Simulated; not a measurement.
# Screened interactions in FeO2 (1T sheet), part 2 of 3

How strongly is the local Coulomb interaction screened in FeO2 (1T sheet)?

Non-magnetic PBE, then constrained RPA, plane waves, PAW.

So far. Step 3 (Constrained RPA: Fe t2g, bands v2 to c1, 6×6×1 mesh …): On the Fe t2g shell, screening brings the on-site interaction from 17.9 eV down to U = 3.91 eV.

### Step 4. Constrained RPA: Fe d, bands v2 to c3, 6×6×1 mesh, medium accuracy

Level of this step: constrained RPA on PBE, plane waves, PAW.

The input, input.yaml:

```yaml
crystal:
  lattice:
    - [0.0, 1.99111457, 1.99111457]
    - [1.99111457, -1.99111457, 0.0]
    - [16.48760825, 16.48760825, -16.48760825]
  atoms:
    - { symbol: Fe, position: [0.0, 0.0, 0.3217853089] }
    - { symbol: O, position: [0.3333333333, 0.6666666667, 0.3543251908] }
    - { symbol: O, position: [0.6666666667, 0.3333333333, 0.2892454271] }
  periodic: [true, true, false]
kpoints:
  mp_grid: { grid: [12, 12, 1] }
hamiltonian:
  xc: pbe
scf:
  occupations: { method: gaussian, width: 0.08 }
  n_extra_bands: 19
  max_iter: 150
  lower_state_search: "off"
output:
  crpa:
    kmesh: [6, 6, 1]
    target_bands: [v2, c3]
    projections: [{ species: Fe, l: d, shell: 3 }]
  local_orbitals:
    kmesh: [12, 12, 1]
    orbitals: [{ species: Fe, l: d, shell: 3 }]
    window: { bands: [v2, c3] }
    seedname: lo
```

Command:

```sh
$ dft run input.yaml --threads 4 --pin off --max-ram 14745MiB --backend cpu --events-out ev --progress --plain --runs-dir out
```

Numbers of over 12 decimals in the logs are rounded to 6 here.

Output:

```text
[...]
Crystal: 3 atoms, lattice volume = 196.097 Å³
Basis set: ecut = 420 eV, 3899 PW (Γ)
Bands: 33, of which v1, the nominal top of the filled ones, is band 14 counted from 1 (13 counted from 0)
Symmetry: 12 space group operations
[...]
k-points: 19 of 144
[...]
SCF iter   1: F=—  HF=-5613.450168 eV  |F-HF|=—  |Δ(HF+E_count)|=         —  Δρ=3.66e-3  dr2=8.96e-3  ethr=1.77e-3  ⟨swp⟩=9.6  Hψ=4038  notcnv=0  defer=179
[...]
SCF iter   6: F=-5613.451057 eV  HF=-5613.451057 eV  |F-HF|=3.74e-8  |Δ(HF+E_count)|=   7.83e-7  Δρ=2.62e-6  dr2=8.45e-9  ethr=3.57e-10  ⟨swp⟩=22.4  Hψ=5847  notcnv=0
SCF 1 converged in 6 iterations: F = -5613.451057 eV  dr2 = 8.45e-9
[...]
cRPA screening: q 1/36
cRPA screening: q 2/36
cRPA screening: q 8/36 (q-point 3)
cRPA screening: q 14/36 (q-point 4)
cRPA screening: q 17/36 (q-point 8)
cRPA screening: q 23/36 (q-point 9)
cRPA screening: q 35/36 (q-point 15)
SCF converged after 6 iterations
Free energy (F): -5613.451057 eV
[...]
Internal energy: -5613.440154 eV  (E = F + TS)
E sigma→0 (E₀):  -5613.445606 eV
Entropy (-TS):   -0.010904 eV (-3.635 meV/atom)
Fermi energy:    -7.188627 eV
[...]
--- Band table (eV; the first three rows and the last of 19) ---
  k-point 0: bands = [... 10 lower, -8.7796, -8.7796, -8.3427, -8.3427, -6.5535, -3.9538, -3.9538, -0.6689, ... 15 higher]
  k-point 1: bands = [... 10 lower, -9.2038, -9.0392, -8.0265, -7.9527, -6.5498, -4.1776, -4.0122, -0.4612, ... 15 higher]
  k-point 2: bands = [... 10 lower, -9.7356, -8.7660, -7.7754, -7.5418, -6.5956, -4.6637, -4.1389, 0.1186, ... 15 higher]
  k-point 18: bands = [... 10 lower, -10.6016, -10.3168, -8.1029, -7.0473, -7.0473, -4.7297, -4.7297, 6.3922, ... 15 higher]
  the weakly bound empty levels are not read free of the cell's end (no_gap_told)
[...]
bands read: the sum over 34 bands ends inside a degenerate multiplet in 3 slots, whose members it reads at an even weight; the widest, k=0: bands 34 to 35 (counted from 1) at 1/2 each
  χ-basis size per q: N_G = 698..733
[...]
Site 0, 3D, 5 of 5 d orbitals (Wannier functions 1, 2, 3, 4, 5; wannier90's mr 1, 2, 3, 4, 5):
      screened: U = 4.5748 eV, U' = 3.6927 eV, J = 0.4192 eV
      screened d-shell averages: U_bar = F0 = 3.8691 eV, J_bar = 0.5956 eV
      screened, to within: U = 1.1e-2 eV, U' = 1.1e-2 eV, J = 6.4e-4 eV
      screened d-shell averages, to within: U_bar = 9.4e-3 eV, J_bar = 9.2e-4 eV
      bare: V = 17.7728 eV, V' = 16.4943 eV, J = 0.5598 eV
      bare d-shell averages: V_bar = F0 = 16.7500 eV, J_bar = 0.8155 eV
[...]
```

Elapsed: 98 s, on 4 threads of Arm Neoverse V1, shared host; peak memory 1.4 GiB; 6.2 min of CPU time.

Numbers from this step:

| Property | Result |
| --- | --- |
| U | 4.575 eV |
| U prime (inter-orbital) | 3.693 eV |
| J | 0.4192 eV |
| bare V | 17.77 eV |
| bare J | 0.5598 eV |
| stated bound on U | 0.01044 eV |
| U over bare V | 0.2574 |
| electrons in the window | 4.000 |
| head of the constrained inverse dielectric matrix | 0.7038 |
| least eigenvalue of the projection's overlap | 0.4604 |
| target functions | 5 |
| bands in the sums | 34 |
| r.m.s. miss of the model bands | 0.004730 eV |
| width of the target bands | 4.389 eV |
| weight of the projected orbitals in the window | 0.6765 |

On the Fe d shell, screening brings the on-site interaction from 17.8 eV down to U = 4.57 eV.

Kanamori averages over each shell's functions. Crpa shells, by row:

```
site  element  shell  orbitals  U (eV)  U' (eV)  J (eV)  bare V (eV)  bare V' (eV)  bare J (eV)  bound on U (eV)
   1       Fe     3D         5   4.575    3.693  0.4192        17.77         16.49       0.5598          0.01044
```

Density-density elements U_iijj, eV. U matrix, by row:

```
   orbital  Fe1 dz2  Fe1 dxz  Fe1 dyz  Fe1 dx2-y2  Fe1 dxy
   Fe1 dz2    4.302    3.811    3.811       3.393    3.493
   Fe1 dxz    3.811    4.757    3.768       3.599    3.768
   Fe1 dyz    3.811    3.768    4.757       3.599    3.768
Fe1 dx2-y2    3.393    3.599    3.599       4.302    3.917
   Fe1 dxy    3.493    3.768    3.768       3.917    4.757
```

Exchange elements U_ijji, eV. J matrix, by row:

```
   orbital  Fe1 dz2  Fe1 dxz  Fe1 dyz  Fe1 dx2-y2  Fe1 dxy
   Fe1 dz2        -    0.332    0.332       0.455     0.47
   Fe1 dxz    0.332        -     0.49       0.424     0.49
   Fe1 dyz    0.332     0.49        -       0.424     0.49
Fe1 dx2-y2    0.455    0.424    0.424           -    0.286
   Fe1 dxy     0.47     0.49     0.49       0.286        -
```

Projected local orbitals of the target window. Electronic bands along the path, in eV, zero at the Fermi level; # counts the bands kept:

```
  point     #1     #2     #3    #4    #5
      Γ  -1.15  -1.15   0.64  3.23  3.23
halfway  -0.44  -0.17   0.42  2.19  2.96
      M  -0.72  -0.54  -0.07  2.55  3.07
halfway  -0.76  -0.28   0.17  2.52  2.70
      K  -0.91   0.14   0.14  2.46  2.46
halfway  -0.49   0.14   0.23  2.31  2.64
      Γ  -1.15  -1.15   0.64  3.23  3.23
```

The same for Kohn-Sham, solved directly:

```
point     #1     #2     #3    #4    #5
    Γ  -1.15  -1.15   0.64  3.23  3.23
    M  -0.72  -0.54  -0.07  2.55  3.07
    K  -0.91   0.14   0.14  2.46  2.46
    Γ  -1.15  -1.15   0.64  3.23  3.23
```

The first set of electronic bands as a text plot (rows in eV, shown from -1.2 to 2.5 only):

```
    2.4 |       **      **               ******   *******
    2.2 |         ******
    2.1 |
    1.9 |
    1.8 |
    1.6 |
    1.5 |
    1.3 |
    1.2 |
    1.0 |
    0.9 |
    0.7 |
    0.6 |*********                                       ********
    0.4 |         **                                  ***
    0.3 |           **              ****   ***********
    0.1 |             **          **    ***         **
    0.0 |               **********   ***   **     **  ***
   -0.2 |         ****              *        **
   -0.3 |       **    **          **           ***       **
   -0.5 |     ********************             **********
   -0.6 |   ****          **                 **          ****
   -0.8 |   **              **********                     **
   -0.9 | **                          *******                ***
   -1.1 |***                                                    *
         Γ                   M           K                      Γ
```

Onsite levels, by row:

```
   orbital  level less Fermi level (eV)
   Fe1 dz2                        2.467
   Fe1 dxz                      -0.0879
   Fe1 dyz                      -0.0879
Fe1 dx2-y2                        2.467
   Fe1 dxy                      -0.0879
```

Largest distinct elements between sites. Hoppings, by row:

```
      from          to     cell  distance (Å)   t (eV)
   Fe1 dxy     Fe1 dz2   0 -1 0         2.816   0.3535
   Fe1 dyz  Fe1 dx2-y2    1 0 0         2.816  -0.3062
   Fe1 dxz     Fe1 dz2  -1 -1 0         2.816   0.1768
   Fe1 dyz     Fe1 dxy  -1 -1 0         2.816  -0.1298
Fe1 dx2-y2  Fe1 dx2-y2    0 1 0         2.816   0.1197
   Fe1 dz2  Fe1 dx2-y2    1 1 0         2.816  -0.0895
Fe1 dx2-y2  Fe1 dx2-y2   0 -2 0         5.632   0.0871
   Fe1 dz2     Fe1 dz2   0 -1 0         2.816   -0.087
   Fe1 dxy     Fe1 dxy   0 -1 0         2.816   0.0719
   Fe1 dz2     Fe1 dz2   -1 0 0         2.816    0.068
   Fe1 dxz     Fe1 dxz  -2 -2 0         5.632  -0.0622
   Fe1 dz2     Fe1 dz2    0 2 0         5.632  -0.0549
```

### Step 5. Constrained RPA: Fe t2g + anion p, bands v8 to c1, 6×6×1 mesh, medium accuracy

input.yaml, the sections that differ from step 4:

```yaml
output:
  crpa:
    kmesh: [6, 6, 1]
    target_bands: [v8, c1]
    projections:
      - { species: Fe, l: d, shell: 3, orbitals: [dxz, dyz, dxy] }
      - { species: O, l: p, shell: 2 }
  local_orbitals:
    kmesh: [12, 12, 1]
    orbitals:
      - { species: Fe, l: d, shell: 3, orbitals: [dxz, dyz, dxy] }
      - { species: O, l: p, shell: 2 }
    window: { bands: [v8, c1] }
    seedname: lo
# crystal, kpoints, hamiltonian, scf: as in step 4
```

Output:

```text
[...]
Crystal: 3 atoms, lattice volume = 196.097 Å³
Basis set: ecut = 420 eV, 3899 PW (Γ)
Bands: 33, of which v1, the nominal top of the filled ones, is band 14 counted from 1 (13 counted from 0)
Symmetry: 12 space group operations
[...]
k-points: 19 of 144
[...]
SCF iter   1: F=—  HF=-5613.450168 eV  |F-HF|=—  |Δ(HF+E_count)|=         —  Δρ=3.66e-3  dr2=8.96e-3  ethr=1.77e-3  ⟨swp⟩=9.6  Hψ=4038  notcnv=0  defer=179
[...]
SCF iter   6: F=-5613.451057 eV  HF=-5613.451057 eV  |F-HF|=3.74e-8  |Δ(HF+E_count)|=   7.83e-7  Δρ=2.62e-6  dr2=8.45e-9  ethr=3.57e-10  ⟨swp⟩=22.4  Hψ=5847  notcnv=0
SCF 1 converged in 6 iterations: F = -5613.451057 eV  dr2 = 8.45e-9
[...]
cRPA screening: q 1/36
cRPA screening: q 2/36
cRPA screening: q 6/36 (q-point 3)
cRPA screening: q 10/36 (q-point 4)
cRPA screening: q 12/36 (q-point 8)
cRPA screening: q 14/36 (q-point 9)
cRPA screening: q 18/36 (q-point 10)
cRPA screening: q 22/36 (q-point 11)
cRPA screening: q 26/36 (q-point 12)
cRPA screening: q 28/36 (q-point 15)
cRPA screening: q 30/36 (q-point 16)
cRPA screening: q 34/36 (q-point 17)
cRPA screening: q 36/36 (q-point 22)
SCF converged after 6 iterations
Free energy (F): -5613.451057 eV
[...]
Internal energy: -5613.440154 eV  (E = F + TS)
E sigma→0 (E₀):  -5613.445606 eV
Entropy (-TS):   -0.010904 eV (-3.635 meV/atom)
Fermi energy:    -7.188627 eV
[...]
--- Band table (eV; the first three rows and the last of 19) ---
  k-point 0: bands = [... 10 lower, -8.7796, -8.7796, -8.3427, -8.3427, -6.5535, -3.9538, -3.9538, -0.6689, ... 15 higher]
  k-point 1: bands = [... 10 lower, -9.2038, -9.0392, -8.0265, -7.9527, -6.5498, -4.1776, -4.0122, -0.4612, ... 15 higher]
  k-point 2: bands = [... 10 lower, -9.7356, -8.7660, -7.7754, -7.5418, -6.5956, -4.6637, -4.1389, 0.1186, ... 15 higher]
  k-point 18: bands = [... 10 lower, -10.6016, -10.3168, -8.1029, -7.0473, -7.0473, -4.7297, -4.7297, 6.3922, ... 15 higher]
  the weakly bound empty levels are not read free of the cell's end (no_gap_told)
[...]
χ-basis size per q: N_G = 698..733
[...]
Each shell's averages of U are screened by what lies outside the whole window alone: parameters of one model of all the shells.
    Site 0, 3D, 3 of 5 d orbitals (Wannier functions 1, 2, 3; wannier90's mr 2, 3, 5):
      screened: U = 5.6767 eV, U' = 4.2931 eV, J = 0.6819 eV
      screened, to within: U = 9.9e-3 eV, U' = 9.9e-3 eV, J = 9.8e-4 eV
      bare: V = 23.5982 eV, V' = 21.8172 eV, J = 0.8870 eV
    Site 1, 2P, 3 of 3 p orbitals (Wannier functions 4, 5, 6; wannier90's mr 1, 2, 3):
      screened: U = 5.5723 eV, U' = 4.2459 eV, J = 0.5864 eV
      screened, to within: U = 7.6e-3 eV, U' = 7.6e-3 eV, J = 8.2e-4 eV
      bare: V = 17.8491 eV, V' = 15.8260 eV, J = 0.8274 eV
    Site 2, 2P, 3 of 3 p orbitals (Wannier functions 7, 8, 9; wannier90's mr 1, 2, 3):
      screened: U = 5.5723 eV, U' = 4.2459 eV, J = 0.5864 eV
      screened, to within: U = 7.6e-3 eV, U' = 7.6e-3 eV, J = 8.2e-4 eV
      bare: V = 17.8491 eV, V' = 15.8260 eV, J = 0.8274 eV
[...]
```

Elapsed: 4.4 min, on 4 threads; peak memory 1.4 GiB; 17 min of CPU time.

Numbers from this step:

```yaml
u: 5.677 eV
u_prime_inter_orbital: 4.293 eV
j: 0.6819 eV
bare_v: 23.60 eV
bare_j: 0.8870 eV
stated_bound_on_u: 0.009853 eV
u_over_bare_v: 0.2406
electrons_in_the_window: 16.00
head_of_the_constrained_inverse_dielectric_matrix: 0.6851
least_eigenvalue_of_the_projection_s_overlap: 0.4182
target_functions: 9
bands_in_the_sums: 30
r_m_s_miss_of_the_model_bands: 8.47e-5 eV
width_of_the_target_bands: 7.531 eV
weight_of_the_projected_orbitals_in_the_window: 0.9708
```

On the Fe t2g shell, screening brings the on-site interaction from 23.6 eV down to U = 5.68 eV.

Kanamori averages over each shell's functions. Crpa shells, by row:

```
site  element  shell  orbitals  U (eV)  U' (eV)  J (eV)  bare V (eV)  bare V' (eV)  bare J (eV)  bound on U (eV)
   1       Fe     3D         3   5.677    4.293  0.6819         23.6         21.82        0.887         0.009853
   2        O     2P         3   5.572    4.246  0.5864        17.85         15.83       0.8274         0.007554
   3        O     2P         3   5.572    4.246  0.5864        17.85         15.83       0.8274         0.007554
```

Density-density elements U_iijj, eV. U matrix, by row:

```
orbital  Fe1 dxz  Fe1 dyz  Fe1 dxy  O2 pz  O2 px  O2 py  O3 pz  O3 px  O3 py
Fe1 dxz    5.677    4.293    4.293  2.406  2.943  2.368  2.943  2.406  2.368
Fe1 dyz    4.293    5.677    4.293  2.256  2.686  2.256  2.943  2.368  2.406
Fe1 dxy    4.293    4.293    5.677  2.368  2.943  2.406  2.686  2.256  2.256
  O2 pz    2.406    2.256    2.368  5.572  4.246  4.246  2.176  2.281  2.062
  O2 px    2.943    2.686    2.943  4.246  5.572  4.246  2.281  2.176  2.062
  O2 py    2.368    2.256    2.406  4.246  4.246  5.572  2.062  2.062  1.941
  O3 pz    2.943    2.943    2.686  2.176  2.281  2.062  5.572  4.246  4.246
  O3 px    2.406    2.368    2.256  2.281  2.176  2.062  4.246  5.572  4.246
  O3 py    2.368    2.406    2.256  2.062  2.062  1.941  4.246  4.246  5.572
```

Exchange elements U_ijji, eV. J matrix, by row:

```
orbital  Fe1 dxz  Fe1 dyz  Fe1 dxy  O2 pz  O2 px  O2 py  O3 pz  O3 px  O3 py
Fe1 dxz        -    0.682    0.682  0.029  0.125  0.007  0.125  0.029  0.007
Fe1 dyz    0.682        -    0.682  0.004  0.128  0.004  0.125  0.007  0.029
Fe1 dxy    0.682    0.682        -  0.007  0.125  0.029  0.128  0.004  0.004
  O2 pz    0.029    0.004    0.007      -  0.586  0.586  0.009  0.035  0.004
  O2 px    0.125    0.128    0.125  0.586      -  0.586  0.035  0.009  0.004
  O2 py    0.007    0.004    0.029  0.586  0.586      -  0.004  0.004  0.001
  O3 pz    0.125    0.125    0.128  0.009  0.035  0.004      -  0.586  0.586
  O3 px    0.029    0.007    0.004  0.035  0.009  0.004  0.586      -  0.586
  O3 py    0.007    0.029    0.004  0.004  0.004  0.001  0.586  0.586      -
```

Projected local orbitals of the target window. The electronic bands at the labelled points (eV, zero at the Fermi level; # counts the bands kept):

```
  point     #5     #6     #7     #8     #9
      Γ  -1.59  -1.59  -1.15  -1.15   0.64
halfway  -2.96  -1.51  -0.44  -0.17   0.42
      M  -3.15  -2.31  -0.72  -0.54  -0.07
halfway  -3.50  -2.55  -0.76  -0.28   0.17
      K  -3.41  -3.13  -0.91   0.14   0.14
halfway  -3.56  -1.52  -0.49   0.14   0.23
      Γ  -1.59  -1.59  -1.15  -1.15   0.64
```

The same for Kohn-Sham, solved directly:

```
point     #5     #6     #7     #8     #9
    Γ  -1.59  -1.59  -1.15  -1.15   0.64
    M  -3.15  -2.31  -0.72  -0.54  -0.07
    K  -3.41  -3.13  -0.91   0.14   0.14
    Γ  -1.59  -1.59  -1.15  -1.15   0.64
```

The first set of electronic bands as a text plot (rows in eV):

```
    0.5 |***********                                  ***********
    0.2 |           ****        **********************
   -0.1 |       ****************   *****   ****   **  *****
   -0.5 |     *********************            **************
   -0.8 |   ****          *********************            *****
   -1.1 |***                                                 ****
   -1.4 |       ****                                *******
   -1.7 |*******    **                            **       ******
   -2.0 |*****        ****                     ***           ****
   -2.3 |   ****          *********                        **
   -2.7 |       **                 ***       **          ****
   -3.0 |     **  ****                ***  **
   -3.3 |             ************    *****           *****
   -3.6 |       **                *******  ****     **
   -3.9 |             ************* **       *******  ***
   -4.2 |         ****            **                **
   -4.5 |                      ***  *
   -4.9 |             *********      ***     *********
   -5.2 |       ************  **        *****         ***
   -5.5 |   ******              ****              ***********
   -5.8 |*******                    ****************     ********
   -6.1 |       ******               ***     **     *****
   -6.4 |             **           **
   -6.7 |               ***********
         Γ                   M           K                      Γ
```

(Part 2 of 3 ends here.)

[Paths, hosts, dates, memory and timing lines, banners, echoed tables and standing remarks are left out of the program output.]

[Logs are printed without paths, hosts, clocks, repeated set-up lines and the standing remarks that a program may print on its own settings, such as how far it seeks lower states.]

[Runs of the session that timed out or met a known fault of the program may be left out.]

[Hosts, paths, dates, database ids (printed as entryN), source tags and the programs' standing remarks are cut or masked in the printed files.]
